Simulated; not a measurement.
# Random alloy of the tetragonal HfO2-TiO2 line, x = 0.1875 (96 atoms): from LDA to hybrid functionals, part 3 of 3

Wanted: a ladder of functionals for random alloy of the tetragonal HfO2-TiO2 line, x = 0.1875 (96 atoms) at one geometry.

Kohn-Sham DFT, PBE, PAW (set soft_2), plane waves.

The cell: 26 Hf, 64 O and 6 Ti. The host structure and its lattice constant were typed by rule, without a check against the phase diagram. The Brillouin zone is sampled at Γ only, in a cell whose shortest periodic width is 10 Å. The levels lack spin–orbit coupling.

So far. Step 5 (Functional LDA): Forces differ from the reference by 67 meV/Å r.m.s., 11 % of their size; the pressure by -14 GPa and the gap by -0.064 eV. Step 6 (Functional PBEsol): Forces differ from the reference by 32 meV/Å r.m.s., 5.3 % of their size; the pressure by -7.8 GPa and the gap by -0.018 eV.

## Step 8: The reference in detail

The comparisons rest on this run, so its electronic structure is set out here.

Length of the force by element:

```csv
element,coordination,atoms,mean length of the force (eV/Å),spread,least,most
Hf,all,26,0.840,0.292,0.379,1.39
O,all,64,0.952,0.612,0.154,2.10
Ti,all,6,0.456,0.116,0.259,0.654
```

Löwdin charges by element (they lack the spilled electrons, 0.031 e an atom on average):

```csv
element,coordination,atoms,mean charge (e),spread,least,most
Hf,all,26,1.43,0.0071,1.42,1.44
O,all,64,-0.671,0.0076,-0.688,-0.653
Ti,all,6,1.45,0.0032,1.44,1.45
```

Density of states as counts of states in windows of 1 eV (from the Fermi level), total and the larger projections:

```csv
from (eV),to (eV),total,O p,Hf d,Hf f,Ti d
-10,-9,58.2,0.2,0.0,57.8,0.0
-9,-6,0.0,0.0,0.0,0.0,0.0
-6,-5,6.2,4.0,1.4,0.0,0.1
-5,-4,73.2,52.9,15.4,0.2,2.0
-4,-3,68.6,50.2,10.8,0.3,3.3
-3,-2,91.1,76.0,7.3,0.4,2.6
-2,-1,66.4,56.8,5.1,0.3,2.1
-1,0,73.5,66.8,3.4,0.2,1.7
0,1,5.1,4.9,0.1,0.0,0.1
1,2,0.0,0.0,0.0,0.0,0.0
2,3,24.0,2.7,0.6,0.0,20.3
3,4,28.2,4.5,2.8,0.0,19.1
4,5,11.6,2.0,4.0,0.0,5.0
```

The curve was stored every 0.100 eV, coarse against its broadening of 0.08 eV, so these counts are rough.

With fixed occupations the program's Fermi level is the highest filled level; weight inside the gap is the broadening of levels at its edges.

Between -26 and -10 eV lie 434 more states.

The stored curve holds about 876 of the 1132 electrons; the rest, give or take the few that broadening carries across the Fermi level, lie in deeper levels below its range.

The levels nearest the highest filled one (over half full), pooled over k-points and spins:

```csv
level less the highest filled one (eV),occupation
-0.124,2
-0.112,2
-0.0517,2
-0.0506,2
-0.0122,2
0,2
2.30,0
2.34,0
2.35,0
2.37,0
2.40,0
2.44,0
```

Electrostatic potential energy in the ac plane at fractional y = 0.124, with atoms of Hf and Ti within 0.2 Å of it. With pseudopotentials it is smooth inside the atoms' cores, unlike the true potential.

Ten even steps from '_' (-26 eV) to '@' (19 eV), each cell a mean:
```
@@@@@@@@@@%%****##%%@@@@@@@@@@@@@@@@%%##**++**%%@@@@@@@@
@@@@@@@@%%==::..::**%%@@@@@@@@@@@@@@##==..__..++%%@@@@@@
@@@@@@@@##::______--%%@@@@@@@@@@@@%%**..__..__::##@@@@@@
@@@@@@@@##::____..==%%@@@@@@@@@@@@%%**::______--##@@@@@@
@@@@@@@@%%**----==##@@@@@@@@@@@@@@@@%%++::::--**%%@@@@@@
%%@@@@@@@@%%%%%%%%@@@@@@@@%%%%@@@@@@@@%%######%%@@@@@@%%
++**%%@@@@@@@@@@@@@@@@%%##**++**%%@@@@@@@@@@@@@@@@%%##++
__..++%%@@@@@@@@@@@@@@##--..__..++%%@@@@@@@@@@@@@@##--__
..__--##@@@@@@@@@@@@%%**..__..__::##@@@@@@@@@@@@%%++..__
____==##@@@@@@@@@@@@%%**..______--##@@@@@@@@@@@@%%**::__
::==##%%@@@@@@@@@@@@@@%%++::::--**%%@@@@@@@@@@@@@@%%++--
##%%@@@@@@@@@@@@@@@@@@@@%%######%%@@@@@@%%%%@@@@@@@@%%##
@@@@@@@@%%##****##%%@@@@@@@@@@@@@@@@%%##++++**%%@@@@@@@@
@@@@@@@@##--..__::++%%@@@@@@@@@@@@@@##--____..++%%@@@@@@
@@@@@@%%++..__..__--##@@@@@@@@@@@@%%++..__..__--##@@@@@@
@@@@@@%%**..______--##@@@@@@@@@@@@%%**::______--##@@@@@@
@@@@@@@@##==::..--**%%@@@@@@@@@@@@@@%%++--::==**%%@@@@@@
@@@@@@@@@@%%######%%@@@@@@%%%%@@@@@@@@%%####%%@@@@@@@@@@
**##%%@@@@@@@@@@@@@@@@%%##++++**%%@@@@@@@@@@@@@@@@@@%%##
..--**%%@@@@@@@@@@@@@@##--____..++%%@@@@@@@@@@@@@@%%==::
____==%%@@@@@@@@@@@@%%++..__..__::##@@@@@@@@@@@@@@**::__
__..==%%@@@@@@@@@@@@%%**..______--##@@@@@@@@@@@@@@##::__
--==##@@@@@@@@@@@@@@@@%%++--::==**%%@@@@@@@@@@@@@@%%**--
%%%%@@@@@@@@@@@@@@@@@@@@%%####%%%%@@@@@@@@%%@@@@@@@@@@%%
```
Columns run along a (10.1 Å; values clipped at the 3rd and 97th percentile), rows up along c (10.4 Å). Atoms in or near the plane, at fractional coordinates: Hf at (0.25, 0.37), Ti at (0.00, 0.12), Ti at (0.25, 0.87), Hf at (0.00, 0.63), Hf at (0.75, 0.38), Hf at (0.50, 0.13), Hf at (0.75, 0.87), Hf at (0.50, 0.62).

Valence density in the ac plane at fractional y = 0.124, with atoms of Hf and Ti within 0.2 Å of it. It is the smooth field of the valence electrons, not physical close to the nuclei.

Ten steps, logarithmic in the rise over the least value, from '0' (0 e/Å³) to '9' (28 e/Å³), each cell a mean:
```
0000011111100000001122211000
0000125542000000001467631000
0000147763000000002699851000
0000146763000000002589741000
0000113431000000001355421000
0001000000000000011111111100
3211000000011222110000001112
7631000000014776310000000147
9841000000026998510000000269
9741000000025897410000000268
5421000000013554210000000135
1111100000010111110000001111
0001112211100000001123211000
0000146752100000001477631000
0000269984100000002699841000
0000269974100000002589741000
0000135642100000001355420000
0001111111100000011111100000
1111000000011232110000000011
5420000000014776310000000135
7630000000026998410000000147
7630000000026897410000000146
4310000000013554210000000123
0000000000111111010000001100
```
Columns run along a (10.1 Å), rows up along c (10.4 Å). Atoms in or near the plane, at fractional coordinates: Hf at (0.25, 0.37), Ti at (0.00, 0.12), Ti at (0.25, 0.87), Hf at (0.00, 0.63), Hf at (0.75, 0.38), Hf at (0.50, 0.13), Hf at (0.75, 0.87), Hf at (0.50, 0.62).

Mean Löwdin charges: Hf +1.43, O -0.67, Ti +1.45 e. The largest share in the top eV of filled states is O p (92 % of the projected weight), and in the lowest eV of empty states Ti d (85 % of the projected weight).

## Step 9: Local order

These statistics describe the geometry on which the runs were made.

Density 9.43 g/cm³, 10.92 Å³ an atom.

Pair distribution functions g(r), in bins of 0.2 Å:

```csv
r (Å),total,O-O,O-Hf,O-Ti,Hf-Hf,Hf-Ti,Ti-Ti
1.90,0.07,0.00,0.13,0.28,0.00,0.00,0.00
2.10,2.67,0.00,6.02,5.88,0.00,0.00,0.00
2.30,1.91,0.00,4.25,4.49,0.00,0.00,0.00
2.50,2.28,4.75,0.43,0.18,0.00,0.00,0.00
2.70,0.51,1.15,0.00,0.00,0.00,0.00,0.00
2.90,0.00,0.00,0.00,0.00,0.00,0.00,0.00
3.10,0.01,0.02,0.00,0.00,0.00,0.00,0.00
3.30,1.08,2.43,0.00,0.00,0.00,0.00,0.00
3.50,1.61,1.98,0.00,0.00,6.81,6.50,3.62
3.70,0.65,0.08,0.00,0.00,5.15,6.30,5.30
3.90,0.48,0.99,0.06,0.14,0.00,0.00,0.00
4.10,2.33,0.64,4.63,4.55,0.00,0.00,0.00
4.30,1.88,1.38,2.84,2.88,0.00,0.00,0.00
4.50,1.15,1.32,1.28,1.28,0.00,0.00,0.00
4.70,0.00,0.00,0.00,0.00,0.00,0.00,0.00
4.90,0.09,0.14,0.00,0.00,0.25,0.22,0.00
5.10,0.85,1.27,0.00,0.00,2.41,2.80,1.83
5.30,1.11,1.03,1.40,1.35,0.32,0.29,0.00
5.50,0.96,0.07,2.08,2.17,0.00,0.00,0.00
5.70,2.13,3.19,1.62,1.58,0.00,0.00,0.00
5.90,0.39,0.85,0.01,0.00,0.00,0.00,0.00
6.10,0.70,0.74,0.00,0.00,3.34,3.52,3.04
6.30,1.46,2.09,0.02,0.00,4.82,4.24,6.50
6.50,1.86,1.02,3.18,3.01,0.00,0.00,0.00
6.70,0.47,0.00,1.02,1.22,0.00,0.00,0.00
6.90,0.23,0.00,0.52,0.52,0.00,0.00,0.00
7.10,0.53,0.75,0.05,0.04,1.53,2.00,0.00
7.30,1.81,1.74,1.96,2.05,1.34,1.74,0.00
```

Bonds by pair of elements; cutoffs follow the first minimum of g(r), held within bounds set by covalent radii, and pairs that aren't listed don't count as bonded:

```csv
pair A-B,cutoff (Å),bonds,mean length (Å),spread (Å),shortest (Å),B about A,A about B
O-Hf,2.82,208,2.21,0.153,1.99,3.25,8
O-Ti,2.64,48,2.21,0.152,2.00,0.75,8
```

How many atoms have how many bonded neighbours:

```csv
element,mean,4,8
Hf,8,0,26
O,4,64,0
Ti,8,0,6
```

For some of the pairs, g(r) has its first main peak near 2.57 Å (O-O), 2.06 Å (O-Hf), 2.06 Å (O-Ti), 3.59 Å (Hf-Hf), 3.60 Å (Hf-Ti) and 3.60 Å (Ti-Ti). Counting bonds as in the table, all Hf atoms have 8, all O atoms have 4 and all Ti atoms have 8 bonded neighbours.

Local excerpt of 10 atoms (numbers count through the whole input) about Ti61, one of the 6 Ti atoms; x, y, z are measured from there.

```csv
atom,x,y,z,distance (Å),bonds,Löwdin charge (e),Fx,Fy,Fz (eV/Å)
Ti61,0.00,0.00,0.00,0.00,8,1.45,0.11,0.34,-0.33
O87,-1.22,1.24,-1.04,2.03,4,-0.66,0.46,-1.00,0.76
O90,1.29,1.26,1.01,2.06,4,-0.67,-1.07,-1.15,-0.87
O72,-1.24,-1.29,1.04,2.07,4,-0.66,1.17,1.47,-0.64
O69,1.26,-1.30,-1.08,2.10,4,-0.67,-0.79,1.13,1.44
O59,-1.23,-1.27,-1.54,2.34,4,-0.67,-1.02,1.10,-0.74
O88,-1.26,1.27,1.54,2.36,4,-0.68,0.54,-0.08,0.02
O77,1.27,1.25,-1.56,2.37,4,-0.68,0.15,-0.04,0.24
O70,1.26,-1.29,1.58,2.40,4,-0.67,0.43,0.94,-0.66
Hf67,-2.47,-2.50,-0.02,3.52,8,1.43,-0.88,0.03,-0.18
```

The column of bonds counts only the pairs O-Hf within 2.82 Å, O-Ti within 2.64 Å; other neighbours, such as metal atoms beside each other in a compound, aren't counted, and periodic images can show an atom twice.

## Step 10: Outcome

```json
{
 "free energy per atom": "-4793.9953 eV/atom",
 "density": "9.428 g/cm³",
 "pressure": "3.087 GPa",
 "r.m.s. force component": "0.6007 eV/Å",
 "gap (highest filled to lowest empty level)": "2.304 eV",
 "wall time of the 5 DFT runs": "32 min"
}
```

What this shows: In order of size, the gap is 2.24 eV (LDA), 2.29 eV (PBEsol), 2.30 eV (PBE), 2.63 eV (r2SCAN) and 3.82 eV (HSE06). Among the changes of functional, dispersion, potentials or spin set against this reference, functional HSE06 moves the forces most, by 68 meV/Å r.m.s. (11 %). The gap changes by +1.51 eV with HSE06.

Between filled and empty levels lie 2.30 eV at Γ alone; the mesh holds the band edges only if they fold onto it, so the gap at this level can be narrower or closed. Counting bonds as in the table, all Hf atoms have 8, all O atoms have 4 and all Ti atoms have 8 bonded neighbours.

**Limits.** The geometry was built by rule, was displaced at random and isn't relaxed at this level: its force components are 0.60 eV/Å r.m.s. The pressure of 3.1 GPa belongs to a cell and atoms that aren't relaxed at this level.

Wall times in the study that this comes from, which may hold more runs than are used here (SCF and DOS, Hf13Ti3O32, 96 atoms, k-mesh 1×1×1), all on 4 threads of Arm Neoverse N1, shared host:

| level | cutoff | wall time |
| --- | --- | --- |
| PBE | 420 eV | 83 s |
| HSE06 | 420 eV | 26 min |
| r2SCAN | 500 eV | 2.4 min |
| LDA | 420 eV | 77 s |
| PBEsol | 420 eV | 79 s |

[Logs are printed without paths, hosts, clocks, repeated set-up lines and the standing remarks that a program may print on its own settings, such as how far it seeks lower states.]

[Hosts, paths, dates, database ids (printed as entryN), source tags and the programs' standing remarks are cut or masked in the printed files.]
